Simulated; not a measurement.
# Barriers and T(E) in SiC/AlN/Hf

Is SiC/AlN/Hf a contact for electrons or for holes? The semiconductor is SiC zinc blende(111), undoped, with its far face capped by hydrogen, and the metal is Hf hcp(0001), with AlN zinc blende(111) between them (whole bilayers). After relaxation the nearest pair at the metal is Hf–Al at 3.23 Å, at a slant. The common net has a side of 3.104 Å, which strains the semiconductor by +0.2 %, the layer between by -0.2 % and the metal by -3.0 %, against typed lattice constants near PBE's. The first steps treat the bulk crystals alone.

Program: an electronic-structure code. Level of theory: PBE DFT, plane waves, PAW files, in the first sound run; inputs show where later runs differ. Results are calculated unless marked as measured.

This is a report of a sequence of runs, with most program output left out.

## (1) Starting point

Symmetry: R3m, No. 160, trigonal system. The conventional cell has a = 3.104 Å, b = 3.104 Å, c = 7.575 Å, α = 90.00°, β = 90.00°, γ = 120.00°. Nearest to Si lie 4 C at 1.89 to 1.90 Å. C has 4 Si at 1.89 to 1.90 Å nearest. Farther neighbours are not listed.

## (2) The strained electrode, 6 atoms, electrode SiC zinc blende(111)

The electrode is held to the junction's net and relaxed along the normal; its spacing is used for the ideal lead layers.

input.yaml

```yaml
crystal:
  lattice:
    - [3.104, 0.0, 0.0]
    - [-1.552, 2.6881428533, 0.0]
    - [0.0, 0.0, 7.574599]
  atoms:
    - { symbol: Si, position: [0.0, 0.0, 0.0] }
    - { symbol: C, position: [0.0, 0.0, 0.25] }
    - { symbol: Si, position: [0.3333333333, 0.6666666667, 0.3333333333] }
    - { symbol: C, position: [0.3333333333, 0.6666666667, 0.5833333333] }
    - { symbol: Si, position: [0.6666666667, 0.3333333333, 0.6666666667] }
    - { symbol: C, position: [0.6666666667, 0.3333333333, 0.9166666667] }
kpoints:
  mp_grid: { grid: [12, 12, 4] }
scf:
  occupations: { method: fermi_dirac, width: 0.1 }
  max_iter: 150
hamiltonian:
  xc: pbe
relax:
  f_tol: 0.01
  max_steps: 40
  cell: { fix: [a, b, angles] }
```

Started as:

```
> dft run input.yaml --threads 4 --pin off --max-ram 16384MiB --backend cpu --events-out ev --progress --plain --runs-dir out
```

Wall time 12 s (4 threads of Arm Neoverse V1, shared host); peak memory 0.43 GiB.

Step by step:

| step | energy less that of the first step (eV) | largest force component (eV/Å) | pressure (GPa) | volume (Å³) |
| --- | --- | --- | --- | --- |
| 1 | 0.0000 | 0.0330 | -0.64 | 63.20 |
| 2 | -0.0001 | 0.0264 | -0.79 | 63.25 |
| 3 | -0.0001 | 0.0021 | -0.85 | 63.26 |
| 4* | -0.0002 | 0.0021 | -0.85 | 63.26 |
| 5 | -0.0002 | 0.0000 | -0.86 | 63.27 |
| 6* | -0.0002 | 0.0000 | -0.86 | 63.27 |

Relaxation steps marked * repeat the geometry before them on a plane-wave basis chosen anew for their cell, so energy and pressure can jump there.

The run keeps the 18 symmetry operations that it works with, so distortions that break them were not tested.

| cell as run | before | after | change |
| --- | --- | --- | --- |
| a (Å) | 3.104 | 3.104 | -0.0 % |
| b (Å) | 3.104 | 3.104 | -0.0 % |
| c (Å) | 7.575 | 7.582 | +0.1 % |
| volume (Å³/atom) | 10.53 | 10.54 | +0.1 % |

Final coordinates:

```xyz
6
Lattice="3.1040 0.0000 0.0000 -1.5520 2.6881 0.0000 0.0000 0.0000 7.5825" Properties=species:S:1:pos:R:3 pbc="T T T"
Si    0.0000    0.0000   -0.0006
C     0.0000    0.0000    1.8963
Si    0.0000    1.7921    2.5269
C     0.0000    1.7921    4.4237
Si    1.5520    0.8960    5.0543
C     1.5520    0.8960    6.9512
```

Numbers from this step:

| Item | Value |
| --- | --- |
| free energy | -2661.4796 eV |
| Fermi energy | 10.02 eV |
| pressure | -0.8642 GPa |

The cell grew by 0.1 % in volume.

## (3) Layer spacing of the electrode, 2 atoms, electrode Hf hcp(0001)

System of this step: Hf. The structure is hexagonal, space group P6_3/mmc (No. 194). The conventional cell has a = 3.104 Å, b = 3.104 Å, c = 5.156 Å, α = 90.00°, β = 90.00°, γ = 120.00°. Nearest to Hf lie 12 Hf at 3.10 to 3.14 Å.

input.yaml, the sections that differ from step 2:

```yaml
crystal:
  lattice:
    - [3.104, 0.0, 0.0]
    - [-1.552, 2.6881428533, 0.0]
    - [0.0, 0.0, 5.15605]
  atoms:
    - { symbol: Hf, position: [0.0, 0.0, 0.0] }
    - { symbol: Hf, position: [0.3333333333, 0.6666666667, 0.5] }
kpoints:
  mp_grid: { grid: [12, 12, 6] }
# scf, hamiltonian, relax: as in step 2
```

The job ended after 5.2 s (4 threads; peak memory 0.4 GiB).

Relaxation path:

| step | energy less that of the first step (eV) | largest force component (eV/Å) | pressure (GPa) | volume (Å³) |
| --- | --- | --- | --- | --- |
| 1 | 0.0000 | 0.0000 | 5.39 | 43.02 |
| 2 | -0.0001 | 0.0000 | 3.95 | 43.54 |
| 3 | -0.0010 | 0.0000 | 4.59 | 43.31 |
| 4* | -0.0011 | 0.0000 | 4.59 | 43.31 |

Relaxation steps marked * repeat the geometry before them on a plane-wave basis chosen anew for their cell, so energy and pressure can jump there.

Forces are held to the 24 operations that the run works with; a distortion that breaks them can't arise in this run.

| conventional cell, symmetrised | before | after | change |
| --- | --- | --- | --- |
| a (Å) | 3.104 | 3.104 | -0.0 % |
| b (Å) | 3.104 | 3.104 | -0.0 % |
| c (Å) | 5.156 | 5.190 | +0.7 % |
| volume (Å³/atom) | 21.51 | 21.65 | +0.7 % |

Final coordinates:

```xyz
2
Lattice="3.1040 0.0000 0.0000 -1.5520 2.6881 0.0000 0.0000 0.0000 5.1900" Properties=species:S:1:pos:R:3 pbc="T T T"
Hf    0.0000    0.0000    0.0000
Hf    0.0000    1.7921    2.5950
```

Numbers from this step:

```yaml
free_energy: -31442.6920 eV
fermi_energy: 20.59 eV
pressure: 4.595 GPa
```

## (4) Relaxing the interfaces

System of this step: SiC/AlN/Hf. The cell holds 18 atoms: 3 C, 3 Si, 3 N, 3 Al, 5 Hf and 1 H. Its edges and angles: a = 3.104 Å, b = 3.104 Å, c = 42.007 Å, α = 90.0°, β = 90.0°, γ = 120.0°. Vacuum lies along c.

The bonds at the contact set its dipole, and with it the barrier heights, so the interface is relaxed first in a short slab. The dipole correction removes the field between the unlike outer faces.

input.yaml

```yaml
crystal:
  lattice:
    - [3.104, 0.0, 0.0]
    - [-1.552, 2.6881428533, 0.0]
    - [0.0, 0.0, 42.0065319108]
  atoms:
    - { symbol: C, position: [0.0, 0.0, 0.1904465719] }
    - { symbol: Si, position: [0.33333333, 0.66666667, 0.2054732012] }
    - { symbol: C, position: [0.33333333, 0.66666667, 0.2505530891] }
    - { symbol: Si, position: [0.66666667, 0.33333333, 0.2655797184] }
    - { symbol: C, position: [0.66666667, 0.33333333, 0.3106596063] }
    - { symbol: Si, position: [0.0, 0.0, 0.3256862356] }
    - { symbol: "N", position: [0.0, 0.0, 0.3702031218] }
    - { symbol: Al, position: [0.33333333, 0.66666667, 0.3853465776] }
    - { symbol: "N", position: [0.33333333, 0.66666667, 0.4307769451] }
    - { symbol: Al, position: [0.66666667, 0.33333333, 0.445920401] }
    - { symbol: "N", position: [0.66666667, 0.33333333, 0.4913507685] }
    - { symbol: Al, position: [0.0, 0.0, 0.5064942243] }
    - { symbol: Hf, position: [0.33333333, 0.66666667, 0.5640654163] }
    - { symbol: Hf, position: [0.66666667, 0.33333333, 0.6254374193] }
    - { symbol: Hf, position: [0.33333333, 0.66666667, 0.6868094222] }
    - { symbol: Hf, position: [0.66666667, 0.33333333, 0.7481814252] }
    - { symbol: Hf, position: [0.33333333, 0.66666667, 0.8095534281] }
    - { symbol: H, position: [0.0, 0.0, 0.1642601683] }
kpoints:
  mp_grid: { grid: [8, 8, 1] }
scf:
  occupations: { method: fermi_dirac, width: 0.1 }
  max_iter: 150
hamiltonian:
  xc: pbe
efield:
  axis: 3
  dipole_correction: true
relax:
  f_tol: 0.04
  max_steps: 60
output:
  forces: true
```

Elapsed: 58 s, on 4 threads; peak memory 1.2 GiB; 3.8 min of CPU time.

This run has no spin polarisation although its electron count is odd.

Relaxation path:

| step | energy less that of the first step (eV) | largest force component (eV/Å) |
| --- | --- | --- |
| 1 | 0.0000 | 1.5549 |
| 2 | -0.2676 | 0.8619 |
| 3 | -0.3791 | 0.4925 |
| 4 | -0.3907 | 0.2322 |
| 5 | -0.3944 | 0.0166 |
| 6 | -0.3944 | 0.0175 |

The run keeps the 6 symmetry operations that it works with, so distortions that break them were not tested.

The atoms that moved most (Å):

| atom | dx | dy | dz | length |
| --- | --- | --- | --- | --- |
| Hf16 | 0.000 | 0.000 | 0.271 | 0.271 |
| Hf13 | 0.000 | 0.000 | 0.247 | 0.247 |
| Hf15 | 0.000 | 0.000 | 0.197 | 0.197 |
| Hf14 | 0.000 | 0.000 | 0.160 | 0.160 |
| N7 | 0.000 | 0.000 | -0.154 | 0.154 |
| N9 | 0.000 | 0.000 | -0.147 | 0.147 |
| N11 | 0.000 | 0.000 | -0.131 | 0.131 |
| Hf17 | 0.000 | 0.000 | 0.131 | 0.131 |

Final coordinates:

```cif
data_structure
_symmetry_space_group_name_H-M 'P 1'
_symmetry_Int_Tables_number 1
_cell_length_a 3.1040
_cell_length_b 3.1040
_cell_length_c 42.0065
_cell_angle_alpha 90.000
_cell_angle_beta 90.000
_cell_angle_gamma 120.000
_cell_volume 350.50
loop_
_atom_site_label
_atom_site_type_symbol
_atom_site_fract_x
_atom_site_fract_y
_atom_site_fract_z
_atom_site_occupancy
C1 C 0.00000 0.00000 0.18995 1
Si2 Si 0.33333 0.66667 0.20406 1
C3 C 0.33333 0.66667 0.24926 1
Si4 Si 0.66667 0.33333 0.26401 1
C5 C 0.66667 0.33333 0.30947 1
Si6 Si 0.00000 0.00000 0.32365 1
N7 N 0.00000 0.00000 0.36653 1
Al8 Al 0.33333 0.66667 0.38304 1
N9 N 0.33333 0.66667 0.42727 1
Al10 Al 0.66667 0.33333 0.44385 1
N11 N 0.66667 0.33333 0.48824 1
Al12 Al 0.00000 0.00000 0.50585 1
Hf13 Hf 0.33333 0.66667 0.56996 1
Hf14 Hf 0.66667 0.33333 0.62925 1
Hf15 Hf 0.33333 0.66667 0.69151 1
Hf16 Hf 0.66667 0.33333 0.75464 1
Hf17 Hf 0.33333 0.66667 0.81267 1
H18 H 0.00000 0.00000 0.16361 1
```

This step gave:

- free energy: -84055.1260 eV
- Fermi energy: 9.266 eV

The largest force component on a free atom ends at 0.017 eV/Å. At one or more of this run's solves the program warned of density in the dipole ramp over its bound, where dipole, forces and levels can be off.

## (5) The contact's transmission, atomic planes in the barrier 4, gap between the electrodes 7.79 Å

This step: PBE DFT, plane waves, PAW files; ballistic transmission by layer matching between semi-infinite leads.

System of this step: SiC/AlN/Hf. The cell holds 31 atoms: 7 C, 7 Si, 2 N, 2 Al, 12 Hf and 1 H. Its edges and angles: a = 3.104 Å, b = 3.104 Å, c = 67.120 Å, α = 90.0°, β = 90.0°, γ = 120.0°. Regions: left electrode, 14 atoms (7 C and 7 Si); barrier, 4 atoms (2 N and 2 Al); right electrode, 12 atoms (12 Hf). Vacuum lies along c.

The semiconductor is one lead and the metal the other. The lead's open channels mark its band edges against the Fermi level.

input.yaml

```yaml
crystal:
  lattice:
    - [3.104, 0.0, 0.0]
    - [-1.552, 2.6881428533, 0.0]
    - [0.0, 0.0, 67.1195482783]
  atoms:
    - { symbol: C, position: [0.66666667, 0.33333333, 0.1206801924] }
    - { symbol: Si, position: [0.0, 0.0, 0.1300753826] }
    - { symbol: C, position: [0.0, 0.0, 0.158336692] }
    - { symbol: Si, position: [0.33333333, 0.66666667, 0.1677318821] }
    - { symbol: C, position: [0.33333333, 0.66666667, 0.1959931915] }
    - { symbol: Si, position: [0.66666667, 0.33333333, 0.2053883817] }
    - { symbol: C, position: [0.66666667, 0.33333333, 0.2336496911] }
    - { symbol: Si, position: [0.0, 0.0, 0.2430448813] }
    - { symbol: C, position: [0.0, 0.0, 0.2713061907] }
    - { symbol: Si, position: [0.33333333, 0.66666667, 0.2807013808] }
    - { symbol: C, position: [0.33333333, 0.66666667, 0.3089626902] }
    - { symbol: Si, position: [0.66666667, 0.33333333, 0.3183578804] }
    - { symbol: C, position: [0.66666667, 0.33333333, 0.346811793] }
    - { symbol: Si, position: [0.0, 0.0, 0.3556820891] }
    - { symbol: "N", position: [0.0, 0.0, 0.3825189712] }
    - { symbol: Al, position: [0.33333333, 0.66666667, 0.392850217] }
    - { symbol: "N", position: [0.33333333, 0.66666667, 0.4205335366] }
    - { symbol: Al, position: [0.66666667, 0.33333333, 0.4315593858] }
    - { symbol: Hf, position: [0.0, 0.0, 0.4716764268] }
    - { symbol: Hf, position: [0.33333333, 0.66666667, 0.5087838956] }
    - { symbol: Hf, position: [0.0, 0.0, 0.5477490027] }
    - { symbol: Hf, position: [0.33333333, 0.66666667, 0.5864111664] }
    - { symbol: Hf, position: [0.0, 0.0, 0.6250733301] }
    - { symbol: Hf, position: [0.33333333, 0.66666667, 0.6637354937] }
    - { symbol: Hf, position: [0.0, 0.0, 0.7023976574] }
    - { symbol: Hf, position: [0.33333333, 0.66666667, 0.741059821] }
    - { symbol: Hf, position: [0.0, 0.0, 0.7797219847] }
    - { symbol: Hf, position: [0.33333333, 0.66666667, 0.8183841484] }
    - { symbol: Hf, position: [0.0, 0.0, 0.857046312] }
    - { symbol: Hf, position: [0.33333333, 0.66666667, 0.8957084757] }
    - { symbol: H, position: [0.66666667, 0.33333333, 0.1042915243] }
kpoints:
  mp_grid: { grid: [12, 12, 1] }
scf:
  occupations: { method: fermi_dirac, width: 0.1 }
  max_iter: 150
hamiltonian:
  xc: pbe
efield:
  axis: 3
  dipole_correction: true
output:
  transmission:
    kmesh: [18, 18]
    e_range: [-2.5, 2.5]
    de: 0.05
    leads: [[5, 7], [24, 26]]
  dos: { projected: true, e_range: [-6, 5], de: 0.05 }
  write_potential: true
  write_density: true
  volumetric_format: npy
  elf: true
```

Run time: 5.8 min. Hardware: 4 threads; peak memory 4.3 GiB; 23 min of CPU time.

Numbers from this step:

| Item | Value |
| --- | --- |
| free energy | -196728.9746 eV |
| Fermi energy | 12.52 eV |
| level to which the leads are filled | 0 eV from the Fermi level |
| transmission at the Fermi level (a spin, zone mean) | 0 |
| channels of the lower lead | 0.02778 |
| channels of the upper lead | 0.6481 |
| potential step in the lower lead | 111 meV |
| potential step in the upper lead | 7.6 meV |

One spin. Transmission, zone mean against energy, zero at the Fermi level:

| energy (eV) | transmission, zone mean |
| --- | --- |
| -2.50 | 0.00877 |
| -2.35 | 0.00501 |
| -2.15 | 7.0e-4 |
| -2.00 | 2.6e-4 |
| -1.80 | 0 |
| -1.65 | 0 |
| -1.45 | 0 |
| -1.30 | 0 |
| -1.10 | 0 |
| -0.95 | 0 |
| -0.80 | 0 |
| -0.60 | 0 |
| -0.45 | 0 |
| -0.25 | 0 |
| -0.10 | 0 |
| 0.00 | 0 |
| 0.10 | 0 |
| 0.25 | 0 |
| 0.45 | 0 |
| 0.60 | 0.0214 |
| 0.80 | 0.0560 |
| 0.95 | 0.147 |
| 1.00 | 0.185 |
| 1.10 | 0.144 |
| 1.30 | 0.0574 |
| 1.40 | 0.0821 |
| 1.45 | 0.0652 |
| 1.55 | 0.0717 |
| 1.65 | 0.0709 |
| 1.80 | 0.0650 |
| 1.85 | 0.0812 |
| 2.00 | 0.0524 |
| 2.15 | 0.0427 |
| 2.35 | 0.0504 |
| 2.50 | 0.0565 |

One spin. Table of open channels, zone mean by energy, zero at the Fermi level:

| energy (eV) | lower lead | upper lead |
| --- | --- | --- |
| -2.400 | 0.824 | 0.593 |
| -2.200 | 0.657 | 0.676 |
| -2.000 | 0.472 | 0.552 |
| -1.800 | 0.287 | 0.552 |
| -1.600 | 0.102 | 0.528 |
| -1.400 | 0 | 0.719 |
| -1.200 | 0 | 1.12 |
| -1.000 | 0 | 1.27 |
| -0.800 | 0 | 1.23 |
| -0.600 | 0 | 1.01 |
| -0.400 | 0 | 0.426 |
| -0.200 | 0 | 0.451 |
| 0.000 | 0.0278 | 0.648 |
| 0.200 | 0.0648 | 0.981 |
| 0.400 | 0.120 | 1.30 |
| 0.600 | 0.176 | 1.34 |
| 0.800 | 0.213 | 1.20 |
| 1.000 | 0.306 | 1.06 |
| 1.200 | 0.343 | 0.713 |
| 1.400 | 0.361 | 0.784 |
| 1.600 | 0.472 | 0.867 |
| 1.800 | 0.528 | 0.997 |
| 2.000 | 0.602 | 0.929 |
| 2.200 | 0.639 | 1.15 |
| 2.400 | 0.843 | 1.16 |

Projected DOS an atom over height of the atomic layer and energy from the Fermi level. Layers: H C Si C Si C Si C Si C Si C Si C Si N Al N Al Hf Hf Hf Hf Hf Hf Hf Hf Hf Hf Hf Hf; projections on atoms miss part of the total, and the computed bands can run out at the top of the range; a column is the mean of 2 neighbouring layers, the last of those left over.

Ten even steps from '0' (0.00 states/eV) to '9' (1.89 states/eV), each cell a mean:
```
0100000001122121
0000000001222222
1111112112232335
0112211112333336
0000011112333335
0000000102344445
0000000003655554
0000000004656654
0000000004777778
0000000004677769
0000000001333349
0000000004777765
0000000003555567
0000000003434433
1111110002444443
1222221012443344
1322222132333332
1323233121333321
1322223331111111
1222222331111110
1122222320000000
2111212310000000
```
Columns: height of the atomic layer (Å) from 7.55 to 60.1 (not evenly spaced); rows upwards: energy from the Fermi level (eV) from -6 to 5.05.

Valence density in the ca plane at fractional y = 0.667, with atoms of Si and C and Al and N and Hf within 0.2 Å of it. It is the smooth field of the valence electrons, not physical close to the nuclei.

Ten even steps from '0' (0.0 e/Å³) to '9' (1.8 e/Å³), each cell a mean:
```
00000000000000000001244211122210001111111244
00000000000000000001244211122210001111111344
00000000000000000000122110112221112222101122
00000000000000000000011000012211235652100011
00000000000000000000000000011002369983100000
00000000000000000000000000011002469983100000
00000000000000000000001000012211235753100001
00000000000000000000122110112221112332101122
```
Columns run along c (16.0 Å, from fractional 0.01 to 0.24 of the cell), rows up along a (3.1 Å). Atoms in or near the plane, at fractional coordinates: Si at (0.17, 0.33), C at (0.20, 0.33).

Electrostatic potential energy in the ca plane at fractional y = 0.667, with atoms of Si and C and Al and N and Hf within 0.2 Å of it. With pseudopotentials it is smooth inside the atoms' cores, unlike the true potential.

Ten even steps from '0' (-27 eV) to '9' (15 eV), each cell a mean:
```
99876689999899999877899975468999888999754579
89876689999999999866799875458999889999754579
99987889998778999888899987678987657899876789
99999999975556884589999998899974102689988899
99999999865775730049999999999861000379999999
99999999865775620049999999999861010379999999
99999999875556873379999998899973001589998999
99988889987678999888899987678987556899876789
```
Columns run along c (16.0 Å, from fractional 0.33 to 0.57 of the cell; values clipped at the 3rd and 97th percentile), rows up along a (3.1 Å). Atoms in or near the plane, at fractional coordinates: Al at (0.39, 0.33), N at (0.42, 0.33), Hf at (0.51, 0.33).

ELF in the ca plane at fractional y = 0.667, with atoms of Si and C and Al and N and Hf within 0.2 Å of it. It is the smooth field of the valence electrons, not physical close to the nuclei.

Values, 5 rows by 16 columns, each cell a mean:
```
0.00 0.00 0.00 0.00 0.00 0.13 0.44 0.72 0.75 0.41 0.67 0.27 0.27 0.41 0.47 0.86
0.00 0.00 0.00 0.00 0.00 0.07 0.27 0.55 0.61 0.33 0.72 0.37 0.52 0.62 0.32 0.70
0.00 0.00 0.00 0.00 0.00 0.01 0.03 0.13 0.18 0.17 0.42 0.51 0.66 0.66 0.11 0.18
0.00 0.00 0.00 0.00 0.00 0.00 0.01 0.06 0.09 0.14 0.30 0.54 0.57 0.58 0.09 0.08
0.00 0.00 0.00 0.00 0.00 0.03 0.13 0.40 0.46 0.28 0.69 0.43 0.66 0.71 0.21 0.52
```
Columns run along c (16.0 Å, from fractional 0.01 to 0.24 of the cell), rows up along a (3.1 Å). Atoms in or near the plane, at fractional coordinates: Si at (0.17, 0.33), C at (0.20, 0.33).

The semiconductor's channels close between -1.55 and -0.10 eV. In the worse lead the potential repeats within 111 meV, which the program flags as too much for a lead, so a field runs through the lead, as a polar stacking gives, or the lead is short. At one or more of this run's solves the program warned of density in the dipole ramp over its bound, where dipole, forces and levels can be off.

(Part 1 of 3 ends here.)

[Logs are printed without paths, hosts, clocks, repeated set-up lines and the standing remarks that a program may print on its own settings, such as how far it seeks lower states.]

[Hosts, paths, dates, database ids (printed as entryN), source tags and the programs' standing remarks are cut or masked in the printed files.]
